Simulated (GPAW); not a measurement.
# STM contrast on alpha-Ga2Se3 ferroelectric layer monolayer

Wanted: filled- and empty-state images of alpha-Ga2Se3 ferroelectric layer monolayer, with its work function.

Program: GPAW 26.7.0. Level of theory: GPAW, PAW setups; layer in a repeated cell with vacuum, relaxation of atoms and in-plane cell, in the first sound run; inputs show where later runs differ. Results are calculated unless marked as measured.

### 1. Starting point

The cell holds 5 atoms: 3 Se and 2 Ga. Its edges and angles: a = 3.840 Å, b = 3.840 Å, c = 20.570 Å, α = 90.0°, β = 90.0°, γ = 120.0°. Vacuum lies along c.

### 2. Relaxation

The atoms are relaxed first, since the surface dipole, and with it the work function, follows the positions of the outer layers.

The input, run.py:

```python
import json
import numpy as np
from ase import Atoms
from ase.filters import FrechetCellFilter
from ase.optimize import BFGS
from gpaw import GPAW, PW

slab = Atoms(
    ['Se', 'Ga', 'Se', 'Ga', 'Se'],
    positions=[
        [0.00000, 0.00000, 7.00000],
        [-0.00000, 2.21703, 8.23952],
        [-0.00000, 2.21703, 10.65952],
        [1.92000, 1.10851, 12.32015],
        [0.00000, 0.00000, 13.57015]],
    cell=[[3.84, 0.0, 0.0], [-1.92, 3.32554, 0.0], [0.0, 0.0, 20.5701]],
    pbc=[True, True, True])

slab.calc = GPAW(mode=PW(600), xc='PBE', kpts={'size': (9, 9, 1), 'gamma': True},
                 occupations={'name': 'fermi-dirac', 'width': 0.05}, nbands='200%',
                 convergence={'density': 1e-05}, maxiter=200,
                 symmetry={'tolerance': 1e-3}, txt='slab.txt')
result = {}
# The in-plane cell is free; stress needs a cell that repeats along all three vectors
path = []
opt = BFGS(FrechetCellFilter(slab, mask=[1, 1, 0, 0, 0, 1]), maxstep=0.2)
opt.attach(lambda: path.append((slab.get_potential_energy(), slab.positions.tolist(), slab.get_forces().tolist())))
result['relaxed'] = bool(opt.run(fmax=0.02, steps=45))
result['path'] = path
result['cell'] = slab.cell.tolist()
print('in-plane lattice', slab.cell.cellpar().round(4)[[0, 1, 5]])
energy = slab.get_potential_energy()
fermi = slab.calc.get_fermi_level()
v = slab.calc.get_electrostatic_potential().mean((0, 1)) - fermi
n = slab.calc.get_pseudo_density().mean((0, 1))
L = slab.cell[2, 2]
z = np.arange(len(v)) * L / len(v)
low, high = slab.positions[:, 2].min(), slab.positions[:, 2].max()
below, above = np.interp([low - 4.8, high + 4.8], z, v)
slopes = [np.interp(x, z, np.gradient(v, z)) for x in (low - 4.8, high + 4.8)]
eps = np.array([[slab.calc.get_eigenvalues(k, s) for k in range(len(slab.calc.get_ibz_k_points()))]
                for s in range(slab.calc.get_number_of_spins())]) - fermi
top, bottom = eps[eps < 0].max(), eps[eps > 0].min()
dipole = slab.get_dipole_moment()[2]
print(f'energy {energy:.4f} eV, Fermi level {fermi:.4f} eV, dipole {dipole:.5f} e A')
print(f'potential 4.8 A off the faces, from the Fermi level: lower {below:.4f} eV, upper {above:.4f} eV')
print(f'slope of the potential there: lower {slopes[0]:.5f}, upper {slopes[1]:.5f} eV/A')
print(f'nearest levels on the mesh: {top:.4f} and {bottom:.4f} eV')
print('magnetic moment', round(slab.get_magnetic_moment(), 3))
result.update(energy=energy, fermi=fermi, dipole=dipole, below=below, above=above, slopes=slopes, edges=[top, bottom],
              z=z.tolist(), v=v.tolist(), n=n.tolist(), positions=slab.positions.tolist(),
              forces=slab.get_forces(apply_constraint=False).tolist(), moments=slab.get_magnetic_moments().tolist())
json.dump(result, open('result.json', 'w'))
```

Launch:

```bash
$ OMP_NUM_THREADS=1 OPENBLAS_NUM_THREADS=1 python run.py
```

Log:

```text
Step          Energy          fmax
BFGS:    0      -18.827075        0.651035
BFGS:    1      -18.834896        0.561569
BFGS:    2      -18.860385        0.427691
BFGS:    3      -18.863869        0.390264
BFGS:    4      -18.873516        0.234620
BFGS:    5      -18.874738        0.205220
BFGS:    6      -18.878676        0.055712
BFGS:    7      -18.878966        0.052267
BFGS:    8      -18.879180        0.053158
BFGS:    9      -18.879376        0.046619
BFGS:   10      -18.879684        0.032119
BFGS:   11      -18.879847        0.032609
BFGS:   12      -18.879899        0.022128
BFGS:   13      -18.879915        0.011949
in-plane lattice [  3.8425   3.8425 120.    ]
energy -18.8799 eV, Fermi level -0.4203 eV, dipole -0.13471 e A
potential 4.8 A off the faces, from the Fermi level: lower 4.7854 eV, upper 5.2113 eV
slope of the potential there: lower -0.09265, upper -0.09258 eV/A
nearest levels on the mesh: -0.5408 and 0.4213 eV
magnetic moment 0.0
```

Run time: 7.2 min. Hardware: 1 thread of Intel Xeon Platinum 8488C (Sapphire Rapids), shared host; peak memory 0.4 GiB.

Numbers from this step:

| Property | Result |
| --- | --- |
| dipole along the normal | -0.1347 e·Å |
| levels nearest the Fermi level on the mesh | -0.5408, 0.4213 eV from the Fermi level |

Electrostatic potential energy of an electron (without an applied field's), less the Fermi level, planar mean against z:

```tsv
z (Å)	electrostatic potential energy of an electron (without an applied field's), less the Fermi level, planar mean (eV)
0.0	5.00
0.5	4.95
1.0	4.91
1.5	4.86
2.0	4.82
2.5	4.77
3.0	4.72
3.5	4.68
4.0	4.63
4.5	4.57
5.0	4.46
5.5	4.16
6.0	2.96
6.5	-1.93
7.0	-14.3
7.5	-10.8
8.0	-8.96
8.5	-7.71
9.0	-0.542
9.5	2.16
10.0	-0.867
10.5	-11.9
11.0	-7.72
11.5	-2.29
12.0	-7.02
12.5	-7.54
13.0	-6.99
13.5	-14.3
14.0	-3.17
14.5	3.38
15.0	5.02
15.5	5.35
16.0	5.40
16.5	5.37
17.0	5.33
17.5	5.28
18.0	5.24
18.5	5.19
19.0	5.15
19.5	5.10
20.0	5.05
```

The pseudo valence density, planar mean oscillates, so the rows of the table below give means over windows of 1 Å about each position, cut where the curve ends. Its maxima inside the range that stand out by 2 % of the span (Å: e/Å³): 6.7: 0.293, 7.5: 0.398, 8.7: 0.139, 10.3: 0.291, 11.1: 0.334, 13.0: 0.385, 13.9: 0.294. Its minima: 7.0: 0.198, 8.4: 0.0529, 9.3: 0.108, 10.6: 0.171, 12.2: 0.0518, 13.5: 0.178.

The pseudo valence density, planar mean by z; means over each step:

```tsv
z (Å)	pseudo valence density, planar mean (e/Å³)
3	1.4e-5
4	2.8e-4
5	0.00542
6	0.0917
7	0.267
8	0.219
9	0.119
10	0.211
11	0.270
12	0.143
13	0.301
14	0.215
15	0.0344
16	0.00186
17	1.0e-4
18	5.5e-6
```

The relaxation lowered the energy of the cell by 0.0528 eV (energies extrapolated to zero smearing; the optimiser's log prints free energies). The largest force left on a free atom is 0.012 eV/Å.

### 3. The slab's potential

With the geometry fixed, the planar mean of the potential gives the vacuum level on each side.

This step: GPAW, PAW setups; slab in vacuum (GPAW 26.7.0).

The cell differs from the one that the last finished run ended in (c 20.570 → 20.373 Å).

The input, run.py:

```python
import json
import numpy as np
from ase import Atoms
from ase.dft.stm import STM
from gpaw import GPAW, PW

slab = Atoms(
    ['Se', 'Ga', 'Se', 'Ga', 'Se'],
    positions=[
        [-0.00000, 0.00000, 7.00000],
        [-0.00000, 2.21846, 8.15283],
        [-0.00000, 2.21846, 10.52632],
        [1.92124, 1.10922, 12.11846],
        [0.00000, -0.00000, 13.37300]],
    cell=[[3.84247, -0.0, 0.0], [-1.92124, 3.32768, 0.0], [0.0, 0.0, 20.373]],
    pbc=[True, True, False])

slab.calc = GPAW(mode=PW(400), xc='PBE', kpts={'size': (9, 9, 1), 'gamma': True},
                 occupations={'name': 'fermi-dirac', 'width': 0.05}, nbands='200%',
                 convergence={'density': 1e-05}, maxiter=200,
                 poissonsolver={'dipolelayer': 'xy'},
                 symmetry={'tolerance': 1e-3}, txt='slab.txt')
result = {}
energy = slab.get_potential_energy()
fermi = slab.calc.get_fermi_level()
v = slab.calc.get_electrostatic_potential().mean((0, 1)) - fermi
n = slab.calc.get_pseudo_density().mean((0, 1))
L = slab.cell[2, 2]
z = np.arange(len(v)) * L / len(v)
low, high = slab.positions[:, 2].min(), slab.positions[:, 2].max()
below, above = np.interp([low - 4.8, high + 4.8], z, v)
slopes = [np.interp(x, z, np.gradient(v, z)) for x in (low - 4.8, high + 4.8)]
eps = np.array([[slab.calc.get_eigenvalues(k, s) for k in range(len(slab.calc.get_ibz_k_points()))]
                for s in range(slab.calc.get_number_of_spins())]) - fermi
top, bottom = eps[eps < 0].max(), eps[eps > 0].min()
dipole = slab.get_dipole_moment()[2]
print(f'energy {energy:.4f} eV, Fermi level {fermi:.4f} eV, dipole {dipole:.5f} e A')
print(f'potential 4.8 A off the faces, from the Fermi level: lower {below:.4f} eV, upper {above:.4f} eV')
print(f'slope of the potential there: lower {slopes[0]:.5f}, upper {slopes[1]:.5f} eV/A')
print(f'nearest levels on the mesh: {top:.4f} and {bottom:.4f} eV')
print('magnetic moment', round(slab.get_magnetic_moment(), 3))
result.update(energy=energy, fermi=fermi, dipole=dipole, below=below, above=above, slopes=slopes, edges=[top, bottom],
              z=z.tolist(), v=v.tolist(), n=n.tolist(), positions=slab.positions.tolist(),
              forces=slab.get_forces(apply_constraint=False).tolist(), moments=slab.get_magnetic_moments().tolist())

# Images need the states of the whole zone, up to time reversal
slab.calc = slab.calc.fixed_density(symmetry={'point_group': False}, txt='states.txt', nbands='290%',
                                    convergence={'bands': 'CBM+1.8'})
stm = STM(slab)
result['stm'] = []
for bias in [-2.0, -1.0, 1.5]:
    height = high + 4.0
    current = stm.get_averaged_current(bias, height)
    x, y, h = stm.scan(bias, current)
    i, f = divmod(height / L * stm.ldos.shape[2], 1)
    I = abs((1 - f) * stm.ldos[:, :, int(i)] + f * stm.ldos[:, :, int(i) + 1])
    print(f'bias {bias} V: mean current at 4.0 A {current:.4e}, corrugation {np.ptp(h):.4f} A')
    result['stm'].append(dict(bias=bias, current=current, h=(h - high).tolist(), I=I.tolist()))
json.dump(result, open('result.json', 'w'))
```

Log:

```text
energy -18.8475 eV, Fermi level -0.3771 eV, dipole -0.08084 e A
potential 4.8 A off the faces, from the Fermi level: lower 4.4274 eV, upper 5.5706 eV
slope of the potential there: lower -0.00003, upper 0.00005 eV/A
nearest levels on the mesh: -0.5302 and 0.4103 eV
magnetic moment 0.0
bias -2.0 V: mean current at 4.0 A 6.6865e-06, corrugation 0.2991 A
bias -1.0 V: mean current at 4.0 A 1.1838e-06, corrugation 0.2941 A
bias 1.5 V: mean current at 4.0 A 3.6214e-06, corrugation 0.1646 A
```

It took 73 s on 1 thread; peak memory 0.39 GiB.

Numbers from this step:

* dipole along the normal: -0.08084 e·Å
* levels nearest the Fermi level on the mesh: -0.5302, 0.4103 eV from the Fermi level
* upper work function: 5.571 eV
* lower work function: 4.427 eV
* corrugation -2: 0.2991 Å
* corrugation -1: 0.2941 Å
* corrugation 1.5: 0.1646 Å
* upper ionisation energy: 6.101 eV

The electrostatic potential energy of an electron (without an applied field's), less the Fermi level, planar mean oscillates, so the rows of the table below give means over windows of 1.8 Å about each position, cut where the curve ends. Its maxima inside the range that stand out by 2 % of the span (Å: eV): 7.6: -8.22, 9.4: 2.16, 11.4: -2.23, 12.6: -5.81. Its minima: 7.0: -15.9, 8.1: -9.81, 10.5: -13.6, 12.1: -8.72, 13.4: -14.4.

The electrostatic potential energy of an electron (without an applied field's), less the Fermi level, planar mean by z; means over each step:

```tsv
z (Å)	electrostatic potential energy of an electron (without an applied field's), less the Fermi level, planar mean (eV)
0.90	4.49
2.70	4.43
4.50	4.36
6.30	-3.69
8.10	-7.34
9.90	-3.89
11.70	-5.73
13.50	-6.39
15.30	5.19
17.10	5.57
18.90	5.57
```

Pseudo valence density, planar mean against z:

```tsv
z (Å)	pseudo valence density, planar mean (e/Å³)
0.00	4.6e-7
0.64	0
1.06	0
1.70	0
2.12	1.0e-6
2.76	8.2e-6
3.18	2.7e-5
3.82	1.7e-4
4.46	0.00109
4.88	0.00383
5.52	0.0255
5.94	0.0857
6.58	0.296
7.00	0.187
7.64	0.360
8.28	0.0530
8.70	0.142
9.34	0.113
9.76	0.192
10.40	0.203
10.82	0.319
11.46	0.236
11.88	0.105
12.52	0.271
13.16	0.296
13.58	0.245
14.22	0.146
14.64	0.0469
15.28	0.00714
15.70	0.00203
16.34	3.1e-4
16.98	4.7e-5
17.40	1.3e-5
18.04	2.0e-6
18.46	0
19.10	5.5e-7
19.52	5.2e-7
20.16	-4.5e-7
```

Tip height over the top atom over a1 and a2. Sample bias -2 V, constant current at the mean current 4.0 Å over the top atom.

Values in Å, 12 rows by 16 columns, each cell a mean:
```
4.16 4.14 4.11 4.07 4.02 3.98 3.94 3.92 3.92 3.95 3.99 4.03 4.08 4.12 4.15 4.16
4.13 4.10 4.06 4.02 3.98 3.94 3.91 3.90 3.93 3.96 4.00 4.04 4.09 4.12 4.13 4.14
4.06 4.03 4.00 3.97 3.93 3.90 3.88 3.89 3.93 3.97 4.00 4.03 4.06 4.08 4.09 4.09
4.01 3.98 3.95 3.92 3.89 3.87 3.87 3.89 3.93 3.96 3.99 4.01 4.03 4.04 4.04 4.03
3.95 3.93 3.91 3.90 3.88 3.88 3.89 3.90 3.92 3.94 3.96 3.97 3.98 3.98 3.98 3.97
3.92 3.92 3.92 3.92 3.91 3.91 3.91 3.92 3.92 3.93 3.93 3.93 3.94 3.94 3.93 3.93
3.94 3.96 3.96 3.97 3.97 3.96 3.95 3.94 3.92 3.91 3.90 3.89 3.89 3.90 3.91 3.93
3.99 4.00 4.01 4.01 4.01 4.00 3.98 3.95 3.92 3.90 3.88 3.88 3.89 3.91 3.94 3.96
4.05 4.07 4.08 4.07 4.05 4.02 3.99 3.96 3.92 3.89 3.88 3.89 3.92 3.96 3.99 4.02
4.11 4.12 4.12 4.11 4.08 4.04 4.00 3.96 3.92 3.90 3.90 3.93 3.97 4.00 4.04 4.08
4.15 4.15 4.14 4.12 4.08 4.03 3.99 3.95 3.92 3.92 3.94 3.98 4.02 4.06 4.11 4.14
4.16 4.16 4.14 4.11 4.06 4.01 3.97 3.94 3.92 3.93 3.97 4.01 4.05 4.10 4.14 4.16
```
Columns: a1 from 0 to 0.944; rows upwards: a2 from 0 to 0.944.

Local density of states summed over the bias window over a1 and a2. Sample bias -2 V, constant height 4.0 Å over the top atom.

Ten even steps from '_' (0.47 × 1e-5 arbitrary) to '@' (1.10 × 1e-5 arbitrary):
```
@@@@%%**++--::..____..::--++**%%@@@@
%%%%**++==::..______..::==++**%%%%@@
##**++==::..________..::==++**##%%%%
**++==::..__________..::==++********
==--::..____________..::--==++++++++
--::..______________..::----======--
....________________....::::::::::::
..__________________................
__________________________....______
..................__________________
..::::::::::::....________________..
----======----::..______________..::
==++++++++==--::....________....::--
**********++==::....______....::==++
##%%%%##**++==::..________..::==++**
%%@@%%%%**++==::..______..::==++**%%
@@@@@@%%**++--::..____..::--++**%%@@
@@@@%%##**==--....__....--==**##%%@@
```
Columns: a1 from 0 to 0.944; rows upwards: a2 from 0 to 0.944.

Tip height over the top atom over a1 and a2. Sample bias -1 V, constant current at the mean current 4.0 Å over the top atom.

Ten even steps from '0' (3.87 Å) to '9' (4.16 Å):
```
998764321123467899
987654211124567899
876543111134567888
765431000134567777
544310000134456666
432100000123445554
321100001123344443
211100011122233322
111111111111111111
222333222111101111
334444332110000112
445554432110001123
566665443100001344
777776543110113456
888876543111134567
999876542111245678
999876432112346789
999875432123457899
```
Columns: a1 from 0 to 0.944; rows upwards: a2 from 0 to 0.944.

Local density of states summed over the bias window over a1 and a2. Sample bias -1 V, constant height 4.0 Å over the top atom.

Values in units of 1e-6 arbitrary, 12 rows by 16 columns, each cell a mean:
```
1.8 1.8 1.6 1.5 1.3 1.1 1.0 0.9 0.9 1.0 1.2 1.3 1.5 1.7 1.8 1.9
1.7 1.6 1.4 1.3 1.1 1.0 0.9 0.9 1.0 1.1 1.2 1.4 1.5 1.6 1.7 1.8
1.4 1.3 1.2 1.1 1.0 0.9 0.9 0.9 1.0 1.1 1.2 1.3 1.4 1.5 1.5 1.5
1.2 1.1 1.0 0.9 0.9 0.8 0.8 0.9 1.0 1.0 1.1 1.2 1.3 1.3 1.3 1.3
1.0 1.0 0.9 0.9 0.9 0.9 0.9 0.9 0.9 1.0 1.0 1.1 1.1 1.1 1.1 1.1
0.9 0.9 0.9 0.9 0.9 0.9 0.9 0.9 0.9 1.0 1.0 1.0 1.0 1.0 1.0 1.0
1.0 1.0 1.1 1.1 1.1 1.1 1.0 1.0 0.9 0.9 0.9 0.9 0.9 0.9 0.9 1.0
1.1 1.2 1.2 1.2 1.2 1.2 1.1 1.0 0.9 0.9 0.9 0.8 0.9 0.9 1.0 1.1
1.4 1.5 1.5 1.5 1.4 1.3 1.2 1.1 0.9 0.9 0.9 0.9 0.9 1.0 1.2 1.3
1.6 1.7 1.7 1.6 1.5 1.3 1.2 1.1 0.9 0.9 0.9 1.0 1.1 1.2 1.4 1.5
1.8 1.8 1.8 1.7 1.5 1.3 1.2 1.0 0.9 0.9 1.0 1.1 1.3 1.4 1.6 1.7
1.9 1.9 1.8 1.6 1.4 1.3 1.1 1.0 0.9 1.0 1.1 1.2 1.4 1.6 1.7 1.9
```
Columns: a1 from 0 to 0.944; rows upwards: a2 from 0 to 0.944.

Tip height over the top atom over a1 and a2. Sample bias 1.5 V, constant current at the mean current 4.0 Å over the top atom.

Ten even steps from '0' (3.91 Å) to '9' (4.08 Å):
```
998766544445667899
888766554556678889
877665555556677888
766655555556667777
666555555556666666
555555555555555555
445555555544444444
444555554443333333
345555554332211223
445555544321101123
456666543210000123
566666543210001234
667766543100001345
778776543110113456
888876543211234567
898876543222345678
999876543333456789
998876544344567889
```
Columns: a1 from 0 to 0.944; rows upwards: a2 from 0 to 0.944.

Local density of states summed over the bias window over a1 and a2. Sample bias 1.5 V, constant height 4.0 Å over the top atom.

Values in units of 1e-6 arbitrary, 12 rows by 16 columns, each cell a mean:
```
4.2 4.2 4.1 3.9 3.8 3.7 3.6 3.5 3.5 3.6 3.7 3.8 4.0 4.1 4.2 4.2
4.1 4.0 4.0 3.8 3.7 3.6 3.6 3.6 3.6 3.7 3.8 3.9 4.0 4.1 4.1 4.1
3.9 3.8 3.8 3.7 3.7 3.6 3.6 3.6 3.6 3.7 3.8 3.8 3.9 3.9 3.9 3.9
3.7 3.7 3.6 3.6 3.6 3.6 3.6 3.6 3.6 3.6 3.7 3.7 3.7 3.7 3.7 3.7
3.5 3.5 3.6 3.6 3.6 3.6 3.6 3.6 3.5 3.5 3.4 3.4 3.4 3.4 3.4 3.4
3.4 3.5 3.6 3.6 3.6 3.6 3.6 3.5 3.4 3.3 3.3 3.2 3.2 3.2 3.3 3.3
3.5 3.6 3.7 3.7 3.7 3.6 3.5 3.4 3.3 3.2 3.1 3.0 3.0 3.1 3.2 3.3
3.6 3.7 3.8 3.8 3.8 3.7 3.5 3.4 3.2 3.1 3.0 3.0 3.0 3.1 3.3 3.4
3.8 3.9 4.0 3.9 3.8 3.7 3.5 3.3 3.1 3.0 3.0 3.0 3.1 3.3 3.5 3.7
4.0 4.1 4.1 4.0 3.9 3.7 3.5 3.3 3.2 3.1 3.1 3.2 3.3 3.5 3.7 3.9
4.2 4.2 4.1 4.0 3.9 3.7 3.5 3.4 3.3 3.3 3.3 3.4 3.6 3.8 4.0 4.1
4.3 4.3 4.1 4.0 3.8 3.7 3.5 3.4 3.4 3.4 3.5 3.6 3.8 4.0 4.1 4.2
```
Columns: a1 from 0 to 0.944; rows upwards: a2 from 0 to 0.944.

The layer is gapped, so the Fermi level lies somewhere inside the gap, set by smearing and numerics, and these work functions are no property of the material; the band edges below the vacuum level are. The potential is flat to 4.9e-5 eV/Å where it is read, so the vacuum is wide enough.

### 4. A changed run

One more run, with changed settings.

Changes to run.py since step 3:

```diff
@@ -3,3 +3,2 @@
 from ase import Atoms
-from ase.dft.stm import STM
 from gpaw import GPAW, PW
@@ -18,4 +17,4 @@
 slab.calc = GPAW(mode=PW(400), xc='PBE', kpts={'size': (9, 9, 1), 'gamma': True},
-                 occupations={'name': 'fermi-dirac', 'width': 0.05}, nbands='200%',
-                 convergence={'density': 1e-05}, maxiter=200,
+                 occupations={'name': 'fermi-dirac', 'width': 0.05}, nbands='100%',
+                 convergence={'density': 1e-05}, maxiter=50,
                  poissonsolver={'dipolelayer': 'xy'},
@@ -44,16 +43,2 @@
               forces=slab.get_forces(apply_constraint=False).tolist(), moments=slab.get_magnetic_moments().tolist())
-
-# Images need the states of the whole zone, up to time reversal
-slab.calc = slab.calc.fixed_density(symmetry={'point_group': False}, txt='states.txt', nbands='290%',
-                                    convergence={'bands': 'CBM+1.8'})
-stm = STM(slab)
-result['stm'] = []
-for bias in [-2.0, -1.0, 1.5]:
-    height = high + 4.0
-    current = stm.get_averaged_current(bias, height)
-    x, y, h = stm.scan(bias, current)
-    i, f = divmod(height / L * stm.ldos.shape[2], 1)
-    I = abs((1 - f) * stm.ldos[:, :, int(i)] + f * stm.ldos[:, :, int(i) + 1])
-    print(f'bias {bias} V: mean current at 4.0 A {current:.4e}, corrugation {np.ptp(h):.4f} A')
-    result['stm'].append(dict(bias=bias, current=current, h=(h - high).tolist(), I=I.tolist()))
 json.dump(result, open('result.json', 'w'))
```

Log:

```text
ValueError: zero-size array to reduction operation minimum which has no identity
```

Run time: 15 s. Hardware: 1 thread; peak memory 0.19 GiB.

The run ended with an error.

The program's message: “ValueError: zero-size array to reduction operation minimum which has no identity”

The change that led to it: nbands = "100 % of the filled bands".

### 5. Outcome

| Property | Result |
| --- | --- |
| work function, upper and lower face (Fermi level placed in the gap by the smearing) | 5.571 and 4.427 eV |
| ionisation energy from the upper face (highest filled level on the mesh) | 6.10 eV |
| electron affinity from the upper face (lowest empty Kohn-Sham level on the mesh) | 5.16 eV |
| dipole along the normal | -0.0808 e Å |
| corrugation at -2 V | 0.299 Å |
| corrugation at -1 V | 0.294 Å |
| corrugation at 1.5 V | 0.165 Å |

**Reading.** The corrugation at constant current is largest at -2 V, where the tip height varies by 0.30 Å over the cell. Negative sample bias images filled states, positive bias empty ones. The two faces differ by 1.1 eV, the step that the slab's dipole makes (e p/(ε0 A) gives 1.1 eV), so the dipole layer is needed. The levels nearest the Fermi level on the mesh lie 0.941 eV apart, so the slab is gapped there: the smearing puts the Fermi level inside the gap, and from either face the ionisation energy is the work function plus 0.53 eV. Both are Kohn-Sham levels on the mesh, and semilocal gaps are too small, so the affinity tends to come out too large and the ionisation energy too small. The images are of Tersoff-Hamann type: an s-wave tip, no tip-sample forces, heights closer than in a microscope. The relaxation of atoms and cell ran in a fully periodic cell without the dipole layer, so the atoms of this polar layer felt a small spurious field. Biases count from a Fermi level whose place in the gap is arbitrary, so only their reach past the band edges has a meaning. The layer's cell and atoms come from the relaxation; spin-orbit coupling and temperature are left out.

[Logs are printed without paths, hosts, clocks, repeated set-up lines and the standing remarks that a program may print on its own settings, such as how far it seeks lower states.]

[Hosts, paths, dates, database ids (printed as entryN), source tags and the programs' standing remarks are cut or masked in the printed files.]
